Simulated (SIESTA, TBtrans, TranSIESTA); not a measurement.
# Green-function transport: 1,7-heptanediamine between two Ag chains (relaxed at zero bias, lead layers held), part 2 of 3

Wanted: T(E) and the current-voltage curve of 1,7-heptanediamine between two Ag chains (relaxed at zero bias, lead layers held). The current runs along the third cell vector; the first and last atoms are layers of the leads.

SIESTA 5.4.2, TranSIESTA 5.4.2 and TBtrans 5.4.2; PBE, numerical atomic orbitals (DZP), PseudoDojo norm-conserving files converted to PSML; Green functions with half-infinite leads (the session's first sound run).

So far, transmission at the Fermi level: step 5 (T(E) at 0 V) 1.3e-5. Also open channels of the lead: step 5 1.000.

### 7. Transmission and current under bias, case first run, bias 0.1 V

This step: PBE, numerical atomic orbitals (DZP), PseudoDojo norm-conserving files converted to PSML; open system by non-equilibrium Green functions (TBtrans 5.4.2).

The transmission is formed anew from the Hamiltonian under bias, and the current is its integral weighted by the difference of the leads' Fermi functions.

Contents of TBT.fdf:

```
TS.Voltage 0.1 eV
%block TBT.k
  1 0 0 0.0
  0 1 0 0.0
  0 0 1 0.0
%endblock TBT.k
%block TBT.Contour.line
  from -2.0125 eV to 2.0125 eV
  delta 0.025 eV
  method mid-rule
%endblock TBT.Contour.line
TBT.T.Bulk true
TBT.DOS.Gf true
TBT.T.Eig 3
TBT.Elecs.Eta 0.0001 eV
TBT.DOS.A true
TBT.Current.Orb true
%include DEV.fdf
```

Launch:

```bash
$ OMP_NUM_THREADS=1 mpirun -n 4 tbtrans TBT.fdf > main.tbt0.1.out
```

Wall time 2.1 s (4 MPI ranks of Arm Neoverse V1, shared host); peak memory 0.24 GiB.

Numbers from this step:

- transmission at the Fermi level: 1.32e-5
- current: 1.03e-10 A, both spins

One spin; bias 0.1 V; set to 0 where a lead has no channel. Table of transmission by energy, zero at the mean Fermi level:

```csv
energy (eV),transmission
-2.000,5.7e-6
-1.900,6.0e-6
-1.800,6.6e-6
-1.700,8.0e-6
-1.600,1.3e-5
-1.525,3.0e-5
-1.500,0
-1.400,0
-1.300,0
-1.200,0
-1.100,0
-1.000,3.7e-5
-0.975,3.8e-5
-0.900,3.5e-5
-0.800,2.9e-5
-0.700,2.5e-5
-0.600,2.2e-5
-0.500,2.0e-5
-0.400,1.8e-5
-0.300,1.7e-5
-0.200,1.5e-5
-0.100,1.4e-5
0.000,1.3e-5
0.100,1.2e-5
0.200,1.2e-5
0.300,1.1e-5
0.400,1.0e-5
0.500,9.6e-6
0.600,9.0e-6
0.700,8.5e-6
0.800,8.1e-6
0.900,7.7e-6
1.000,7.3e-6
1.100,6.9e-6
1.200,6.6e-6
1.300,6.3e-6
1.400,5.9e-6
1.500,5.6e-6
1.600,5.3e-6
1.700,5.0e-6
1.800,4.7e-6
1.900,4.3e-6
2.000,4.0e-6
```

The current is 0.103 nA for both spins, so I/V is 1.3e-5 G0. TBtrans prints one spin, half of that. By hand: Landauer's sum over the window from -0.05 to 0.05 eV: T at five even points is 1.4e-5, 1.3e-5, 1.3e-5, 1.3e-5, 1.3e-5, Simpson's rule gives a mean of 1.3e-5, and I ≈ 77.48 µS × 1.3e-5 × 0.1 V = 0.103 nA, with sharp Fermi edges.

### 8. The open system under bias, case first run, bias 0.2 V

This step: PBE, numerical atomic orbitals (DZP), PseudoDojo norm-conserving files converted to PSML; open system by non-equilibrium Green functions (TranSIESTA 5.4.2).

The bias moves on to 0.2 V from the last converged density.

Contents of DEV.fdf:

```
SystemLabel DEV
NumberOfAtoms 37
NumberOfSpecies 4
%block ChemicalSpeciesLabel
  1 47 Ag
  2 1 H
  3 7 N
  4 6 C
%endblock ChemicalSpeciesLabel
LatticeConstant 1.0 Ang
%block LatticeVectors
  10.647218 0.000000 0.000000
  0.000000 10.994315 0.000000
  0.000000 0.000000 37.383913
%endblock LatticeVectors
AtomicCoordinatesFormat Ang
%block AtomicCoordinatesAndAtomicSpecies
  5.323609 5.497158 1.330000 1
  5.323609 5.497158 3.990000 1
  5.323609 5.497158 6.650000 1
  5.320410 5.506777 9.254992 1
  5.234665 5.755963 11.789864 1
  6.397930 3.915748 12.807697 2
  4.994721 3.689211 13.638579 2
  5.827183 4.302772 13.583955 3
  7.143665 3.256320 14.932972 2
  7.393009 5.031532 14.804358 2
  6.606145 4.238611 14.849039 4
  5.742004 4.429216 16.105274 4
  5.251099 5.434642 16.080317 2
  4.910661 3.676331 16.100843 2
  7.408058 5.003182 17.404606 2
  6.566178 4.263681 17.401042 4
  7.054785 3.254691 17.398871 2
  4.905278 3.673729 18.691955 2
  5.737539 4.424028 18.691956 4
  5.240875 5.427731 18.691957 2
  7.054784 3.254689 19.985041 2
  6.566179 4.263678 19.982871 4
  7.408057 5.003179 19.979309 2
  4.910660 3.676324 21.283069 2
  5.251093 5.434636 21.303595 2
  5.741993 4.429212 21.278640 4
  6.606155 4.238612 22.534879 4
  7.393002 5.031525 22.579552 2
  7.143659 3.256316 22.450942 2
  5.827127 4.302762 23.799932 3
  4.994739 3.689234 23.745337 2
  6.397944 3.915733 24.576235 2
  5.234668 5.755958 25.594051 1
  5.320410 5.506777 28.128923 1
  5.323609 5.497158 30.733913 1
  5.323609 5.497158 33.393913 1
  5.323609 5.497158 36.053913 1
%endblock AtomicCoordinatesAndAtomicSpecies
XC.Functional GGA
XC.Authors PBE
PAO.BasisSize DZP
PAO.EnergyShift 0.01 Ry
PAO.SplitNorm 0.15
Mesh.Cutoff 300 Ry
ElectronicTemperature 300 K
Spin non-polarized
MaxSCFIterations 120
SCF.MustConverge true
SCF.DM.Tolerance 0.002
SCF.H.Tolerance 0.03 eV
TS.SCF.DM.Tolerance 0.0001
TS.SCF.H.Tolerance 3.675e-04 Ry
SCF.Mixer.Method Pulay
SCF.Mixer.Weight 0.1
SCF.Mixer.History 4
WriteMullikenPop 1
%block kgrid.MonkhorstPack
  1 0 0 0.0
  0 1 0 0.0
  0 0 5 0.0
%endblock kgrid.MonkhorstPack
%block TS.Elecs
  Left
  Right
%endblock TS.Elecs
%block TS.Elec.Left
  HS ELEC.TSHS
  DM-init bulk
  chemical-potential Left
  semi-inf-direction -A3
  electrode-position 1
  bulk true
  Eta 0.0001 eV
  Out-of-core true
  tbt.Out-of-core false
%endblock TS.Elec.Left
%block TS.Elec.Right
  HS ELEC.TSHS
  DM-init bulk
  chemical-potential Right
  semi-inf-direction +A3
  electrode-position end -1
  bulk true
  Eta 0.0001 eV
  Out-of-core true
  tbt.Out-of-core false
%endblock TS.Elec.Right
%block TS.ChemPots
  Left
  Right
%endblock TS.ChemPots
%block TS.ChemPot.Left
  mu V/2
  contour.eq
    begin
      C-Left
      T-Left
    end
%endblock TS.ChemPot.Left
%block TS.Contour.C-Left
  part circle
  from -110.0 eV + V/2 to -10 kT + V/2
  points 40
  method g-legendre
%endblock TS.Contour.C-Left
%block TS.Contour.T-Left
  part tail
  from prev to inf
  points 10
  method g-fermi
%endblock TS.Contour.T-Left
%block TS.ChemPot.Right
  mu -V/2
  contour.eq
    begin
      C-Right
      T-Right
    end
%endblock TS.ChemPot.Right
%block TS.Contour.C-Right
  part circle
  from -110.0 eV - V/2 to -10 kT - V/2
  points 40
  method g-legendre
%endblock TS.Contour.C-Right
%block TS.Contour.T-Right
  part tail
  from prev to inf
  points 10
  method g-fermi
%endblock TS.Contour.T-Right
TS.Elecs.Neglect.Principal true
TS.Contours.Eq.Pole 2.5 eV
%block TS.Contours.nEq
  neq
%endblock TS.Contours.nEq
%block TS.Contour.nEq.neq
  part line
  from -|V|/2 - 5 kT to |V|/2 + 5 kT
  delta 0.02 eV
  method mid-rule
%endblock TS.Contour.nEq.neq
SaveElectrostaticPotential true
DM.UseSaveDM true
SolutionMethod transiesta
TS.Voltage 0.2 eV
TS.SCF.dQ.Converge false
TS.Contours.nEq.Eta 0.005 eV
```

Launch:

```bash
$ OMP_NUM_THREADS=1 mpirun -n 4 siesta DEV.fdf > main.scf0.2.out
```

It took 19 s on 4 MPI ranks; peak memory 1.5 GiB.

Electrostatic, mean over the points within 1.5 Å of the atoms' projections. Table of potential energy less that at 0 V, bias 0.2 V by z:

```csv
z (Å),"potential energy less that at 0 V, bias 0.2 V (eV)"
0,0.100
1,0.0986
2,0.0971
3,0.0958
4,0.0945
5,0.0936
6,0.0932
7,0.0931
8,0.0911
9,0.0885
10,0.0884
11,0.0871
12,0.0793
13,0.0678
14,0.0558
15,0.0430
16,0.0311
17,0.0192
18,0.00739
19,-0.00430
20,-0.0159
21,-0.0277
22,-0.0397
23,-0.0523
24,-0.0648
25,-0.0765
26,-0.0859
27,-0.0893
28,-0.0885
29,-0.0897
30,-0.0923
31,-0.0932
32,-0.0936
33,-0.0945
34,-0.0957
35,-0.0970
36,-0.0984
37,-0.0999
```

The open region is not held to a fixed charge; it ends 0.13 electron under neutrality, which is much: levels can be shifted.

### 9. Transmission and current under bias, case first run, bias 0.2 V

This step: PBE, numerical atomic orbitals (DZP), PseudoDojo norm-conserving files converted to PSML; open system by non-equilibrium Green functions (TBtrans 5.4.2).

TBT.fdf: that of step 7 with these lines changed.

```diff
@@ -1,2 +1,2 @@
-TS.Voltage 0.1 eV
+TS.Voltage 0.2 eV
 %block TBT.k
```

Launch:

```bash
$ OMP_NUM_THREADS=1 mpirun -n 4 tbtrans TBT.fdf > main.tbt0.2.out
```

It took 2.1 s on 4 MPI ranks; peak memory 0.25 GiB.

One spin; bias 0.2 V; set to 0 where a lead has no channel. Table of transmission by energy, zero at the mean Fermi level:

energy (eV), transmission and a bar:
```
   -2.000    0.00001 #####
   -1.900    0.00001 #####
   -1.875    0.00002 ############
   -1.800    0.00001 ######
   -1.700    0.00001 #######
   -1.600    0.00002 ##############
   -1.575    0.00002 ###################
   -1.500    0.00000 
   -1.400    0.00000 
   -1.300    0.00000 
   -1.200    0.00000 
   -1.100    0.00000 
   -1.000    0.00001 ###########
   -0.925    0.00004 ##############################
   -0.900    0.00004 #############################
   -0.800    0.00003 #########################
   -0.700    0.00003 #####################
   -0.600    0.00002 ###################
   -0.500    0.00002 #################
   -0.400    0.00002 ###############
   -0.300    0.00002 ##############
   -0.200    0.00002 #############
   -0.100    0.00001 ############
    0.000    0.00001 ###########
    0.100    0.00001 ##########
    0.200    0.00001 #########
    0.300    0.00001 #########
    0.400    0.00001 ########
    0.500    0.00001 ########
    0.600    0.00001 #######
    0.700    0.00001 #######
    0.800    0.00001 #######
    0.900    0.00001 ######
    1.000    0.00001 ######
    1.100    0.00001 ######
    1.200    0.00001 #####
    1.300    0.00001 #####
    1.400    0.00001 #####
    1.500    0.00001 #####
    1.600    0.00001 ####
    1.700    0.00000 ####
    1.800    0.00000 ####
    1.900    0.00000 ####
    2.000    0.00000 ###
```

The current is 0.206 nA for both spins, so I/V is 1.3e-5 G0. TBtrans prints one spin, half of that.

### 10. Self-consistent junction under bias, case first run, bias 0.4 V

This step: PBE, numerical atomic orbitals (DZP), PseudoDojo norm-conserving files converted to PSML; open system by non-equilibrium Green functions (TranSIESTA 5.4.2).

The bias moves on to 0.4 V from the last converged density.

DEV.fdf: that of step 8 with these lines changed.

```diff
@@ -162,3 +162,3 @@
 SolutionMethod transiesta
-TS.Voltage 0.2 eV
+TS.Voltage 0.4 eV
 TS.SCF.dQ.Converge false
```

Launch:

```bash
$ OMP_NUM_THREADS=1 mpirun -n 4 siesta DEV.fdf > main.scf0.4.out
```

The job ended after 19 s (4 MPI ranks; peak memory 1.5 GiB).

Electrostatic, mean over the points within 1.5 Å of the atoms' projections. Potential energy less that at 0 V, bias 0.4 V against z:

```csv
z (Å),"potential energy less that at 0 V, bias 0.4 V (eV)"
0,0.200
1,0.197
2,0.194
3,0.192
4,0.189
5,0.187
6,0.186
7,0.186
8,0.182
9,0.177
10,0.177
11,0.175
12,0.159
13,0.136
14,0.112
15,0.0866
16,0.0628
17,0.0389
18,0.0154
19,-0.00802
20,-0.0312
21,-0.0549
22,-0.0789
23,-0.104
24,-0.129
25,-0.152
26,-0.171
27,-0.178
28,-0.177
29,-0.180
30,-0.185
31,-0.187
32,-0.187
33,-0.189
34,-0.191
35,-0.194
36,-0.197
37,-0.200
```

The open region is not held to a fixed charge; it ends 0.13 electron under neutrality, which is much: levels can be shifted.

### 11. Transmission and current under bias, case first run, bias 0.4 V

This step: PBE, numerical atomic orbitals (DZP), PseudoDojo norm-conserving files converted to PSML; open system by non-equilibrium Green functions (TBtrans 5.4.2).

TBT.fdf: that of step 9 with these lines changed.

```diff
@@ -1,2 +1,2 @@
-TS.Voltage 0.2 eV
+TS.Voltage 0.4 eV
 %block TBT.k
```

Launch:

```bash
$ OMP_NUM_THREADS=1 mpirun -n 4 tbtrans TBT.fdf > main.tbt0.4.out
```

It took 2.1 s on 4 MPI ranks; peak memory 0.25 GiB.

One spin; bias 0.4 V; set to 0 where a lead has no channel. The transmission by energy, zero at the mean Fermi level:

energy (eV), transmission and a bar:
```
   -2.000    0.00001 #####
   -1.800    0.00001 #######
   -1.675    0.00002 ##################
   -1.600    0.00000 
   -1.400    0.00000 
   -1.275    0.00002 #####################
   -1.200    0.00000 
   -1.000    0.00000 
   -0.850    0.00003 ##############################
   -0.800    0.00003 ############################
   -0.600    0.00002 ####################
   -0.400    0.00002 ################
   -0.200    0.00002 #############
    0.000    0.00001 ###########
    0.200    0.00001 ##########
    0.400    0.00001 #########
    0.600    0.00001 ########
    0.800    0.00001 #######
    1.000    0.00001 ######
    1.200    0.00001 ######
    1.400    0.00001 #####
    1.600    0.00001 ####
    1.800    0.00000 ####
    2.000    0.00000 ###
```

The current is 0.412 nA for both spins, so I/V is 1.3e-5 G0. TBtrans prints one spin, half of that.

### 12. Transmission and current under bias, case first run, bias 0.7 V

The self-consistent run for this step, of the same form as before, is left out; it ended after 7 cycles with 0.13 electron out of balance.

TBT.fdf: that of step 11 with these lines changed.

```diff
@@ -1,2 +1,2 @@
-TS.Voltage 0.4 eV
+TS.Voltage 0.7 eV
 %block TBT.k
```

Launch:

```bash
$ OMP_NUM_THREADS=1 mpirun -n 4 tbtrans TBT.fdf > main.tbt0.7.out
```

The job ended after 2.1 s (4 MPI ranks; peak memory 0.25 GiB).

One spin; bias 0.7 V; set to 0 where a lead has no channel. The transmission by energy, zero at the mean Fermi level:

```csv
energy (eV),transmission
-2.000,7.3e-6
-1.900,1.0e-5
-1.825,2.2e-5
-1.800,0
-1.700,0
-1.600,0
-1.500,0
-1.400,1.1e-5
-1.300,1.6e-5
-1.200,2.2e-5
-1.125,3.2e-5
-1.100,0
-1.000,0
-0.900,0
-0.800,0
-0.725,3.4e-5
-0.700,3.4e-5
-0.600,2.6e-5
-0.500,2.1e-5
-0.400,1.8e-5
-0.300,1.7e-5
-0.200,1.5e-5
-0.100,1.4e-5
0.000,1.3e-5
0.100,1.2e-5
0.200,1.1e-5
0.300,1.1e-5
0.400,1.0e-5
0.500,9.6e-6
0.600,9.0e-6
0.700,8.5e-6
0.800,8.1e-6
0.900,7.7e-6
1.000,7.3e-6
1.100,6.9e-6
1.200,6.5e-6
1.300,6.1e-6
1.400,5.8e-6
1.500,5.4e-6
1.600,5.1e-6
1.700,4.7e-6
1.800,4.3e-6
1.900,4.0e-6
2.000,3.6e-6
```

The current is 0.725 nA for both spins, so I/V is 1.3e-5 G0. TBtrans prints one spin, half of that.

### 13. The I-V curve, case first run

This step: PBE, numerical atomic orbitals (DZP), PseudoDojo norm-conserving files converted to PSML; open system by non-equilibrium Green functions (SIESTA post-processed).

The currents of all voltages are gathered, beside the estimate that a fixed zero-bias T(E) would give.

Table of current through one cell, both spins by bias:

```csv
bias (V),self-consistent (nA),from the zero-bias transmission (nA)
0.000,0,0
0.100,0.103,0.103
0.200,0.206,0.206
0.400,0.412,0.414
0.700,0.725,0.733
```

### 14. The open system under bias, case bias reversed, bias -0.1 V

This step: PBE, numerical atomic orbitals (DZP), PseudoDojo norm-conserving files converted to PSML; open system by non-equilibrium Green functions (TranSIESTA 5.4.2).

The bias is reversed, starting again from a zero-bias density: -0.1 V.

DEV.fdf: that of step 10 with these lines changed.

```diff
@@ -162,3 +162,3 @@
 SolutionMethod transiesta
-TS.Voltage 0.4 eV
+TS.Voltage -0.1 eV
 TS.SCF.dQ.Converge false
```

Launch:

```bash
$ OMP_NUM_THREADS=1 mpirun -n 4 siesta DEV.fdf > reverse.scf-0.1.out
```

Run time: 18 s. Hardware: 4 MPI ranks; peak memory 1.5 GiB.

Electrostatic, mean over the points within 1.5 Å of the atoms' projections. Table of potential energy less that at 0 V, bias -0.1 V by z:

```csv
z (Å),"potential energy less that at 0 V, bias -0.1 V (eV)"
0,-0.0500
2,-0.0485
4,-0.0472
6,-0.0464
8,-0.0452
10,-0.0445
12,-0.0405
14,-0.0288
16,-0.0163
18,-0.00445
20,0.00720
22,0.0191
24,0.0315
26,0.0422
28,0.0441
30,0.0464
32,0.0469
34,0.0478
36,0.0492
```

The open region is not held to a fixed charge; it ends 0.13 electron under neutrality, which is much: levels can be shifted.

### 15. Transmission and current under bias, case bias reversed, bias -0.1 V

This step: PBE, numerical atomic orbitals (DZP), PseudoDojo norm-conserving files converted to PSML; open system by non-equilibrium Green functions (TBtrans 5.4.2).

TBT.fdf: that of step 12 with these lines changed.

```diff
@@ -1,2 +1,2 @@
-TS.Voltage 0.7 eV
+TS.Voltage -0.1 eV
 %block TBT.k
```

Launch:

```bash
$ OMP_NUM_THREADS=1 mpirun -n 4 tbtrans TBT.fdf > reverse.tbt-0.1.out
```

Wall time 2 s (4 MPI ranks); peak memory 0.26 GiB.

One spin; bias -0.1 V; set to 0 where a lead has no channel. Table of transmission by energy, zero at the mean Fermi level:

(Unchanged from step 7.)

The current is -0.103 nA for both spins, so I/V is 1.3e-5 G0. TBtrans prints one spin, half of that. By hand: Landauer's sum over the window from -0.05 to 0.05 eV: T at five even points is 1.4e-5, 1.3e-5, 1.3e-5, 1.3e-5, 1.3e-5, Simpson's rule gives a mean of 1.3e-5, and I ≈ 77.48 µS × 1.3e-5 × -0.1 V = -0.103 nA, with sharp Fermi edges.

### 16. Transmission and current under bias, case bias reversed, bias -0.2 V

TBT.fdf: that of step 15 with these lines changed.

```diff
@@ -1,2 +1,2 @@
-TS.Voltage -0.1 eV
+TS.Voltage -0.2 eV
 %block TBT.k
```

Launch:

```bash
$ OMP_NUM_THREADS=1 mpirun -n 4 tbtrans TBT.fdf > reverse.tbt-0.2.out
```

It took 2 s on 4 MPI ranks; peak memory 0.26 GiB.

One spin; bias -0.2 V; set to 0 where a lead has no channel. The transmission by energy, zero at the mean Fermi level:

energy (eV), transmission and a bar:
```
   -2.000    0.00001 #####
   -1.900    0.00001 #####
   -1.875    0.00002 #############
   -1.800    0.00001 ######
   -1.700    0.00001 ########
   -1.600    0.00002 ##############
   -1.575    0.00002 ###################
   -1.500    0.00000 
   -1.400    0.00000 
   -1.300    0.00000 
   -1.200    0.00000 
   -1.100    0.00000 
   -1.000    0.00001 ###########
   -0.925    0.00004 ##############################
   -0.900    0.00004 #############################
   -0.800    0.00003 #########################
   -0.700    0.00003 #####################
   -0.600    0.00002 ###################
   -0.500    0.00002 #################
   -0.400    0.00002 ###############
   -0.300    0.00002 ##############
   -0.200    0.00002 #############
   -0.100    0.00001 ############
    0.000    0.00001 ###########
    0.100    0.00001 ##########
    0.200    0.00001 #########
    0.300    0.00001 #########
    0.400    0.00001 ########
    0.500    0.00001 ########
    0.600    0.00001 #######
    0.700    0.00001 #######
    0.800    0.00001 #######
    0.900    0.00001 ######
    1.000    0.00001 ######
    1.100    0.00001 ######
    1.200    0.00001 #####
    1.300    0.00001 #####
    1.400    0.00001 #####
    1.500    0.00001 #####
    1.600    0.00001 ####
    1.700    0.00000 ####
    1.800    0.00000 ####
    1.900    0.00000 ####
    2.000    0.00000 ###
```

The current is -0.206 nA for both spins, so I/V is 1.3e-5 G0. TBtrans prints one spin, half of that.

### 17. The open system under bias, case bias reversed, bias -0.4 V

This step: PBE, numerical atomic orbitals (DZP), PseudoDojo norm-conserving files converted to PSML; open system by non-equilibrium Green functions (TranSIESTA 5.4.2).

The bias moves on to -0.4 V from the last converged density.

DEV.fdf: that of step 14 with these lines changed.

```diff
@@ -162,3 +162,3 @@
 SolutionMethod transiesta
-TS.Voltage -0.1 eV
+TS.Voltage -0.4 eV
 TS.SCF.dQ.Converge false
```

Launch:

```bash
$ OMP_NUM_THREADS=1 mpirun -n 4 siesta DEV.fdf > reverse.scf-0.4.out
```

Elapsed: 18 s, on 4 MPI ranks; peak memory 1.5 GiB.

Electrostatic, mean over the points within 1.5 Å of the atoms' projections. The potential energy less that at 0 V, bias -0.4 V by z:

z (Å), potential energy less that at 0 V, bias -0.4 V (eV) and a bar from the least value:
```
        0     -0.200 
        2     -0.194 
        4     -0.189 #
        6     -0.186 #
        8     -0.181 #
       10     -0.178 ##
       12     -0.160 ###
       14     -0.113 #######
       16     -0.064 ##########
       18     -0.016 ##############
       20      0.030 #################
       22      0.078 #####################
       24      0.128 #########################
       26      0.170 ############################
       28      0.177 ############################
       30      0.185 #############################
       32      0.187 #############################
       34      0.191 ##############################
       36      0.197 ##############################
```

The open region is not held to a fixed charge; it ends 0.13 electron under neutrality, which is much: levels can be shifted.

### 18. Transmission and current under bias, case bias reversed, bias -0.4 V

This step: PBE, numerical atomic orbitals (DZP), PseudoDojo norm-conserving files converted to PSML; open system by non-equilibrium Green functions (TBtrans 5.4.2).

TBT.fdf: that of step 16 with these lines changed.

```diff
@@ -1,2 +1,2 @@
-TS.Voltage -0.2 eV
+TS.Voltage -0.4 eV
 %block TBT.k
```

Launch:

```bash
$ OMP_NUM_THREADS=1 mpirun -n 4 tbtrans TBT.fdf > reverse.tbt-0.4.out
```

Elapsed: 2.1 s, on 4 MPI ranks; peak memory 0.27 GiB.

[end of part 2 of 3]

[Logs are printed without paths, hosts, clocks, repeated set-up lines and the standing remarks that a program may print on its own settings, such as how far it seeks lower states.]

[Hosts, paths, dates, database ids (printed as entryN), source tags and the programs' standing remarks are cut or masked in the printed files.]
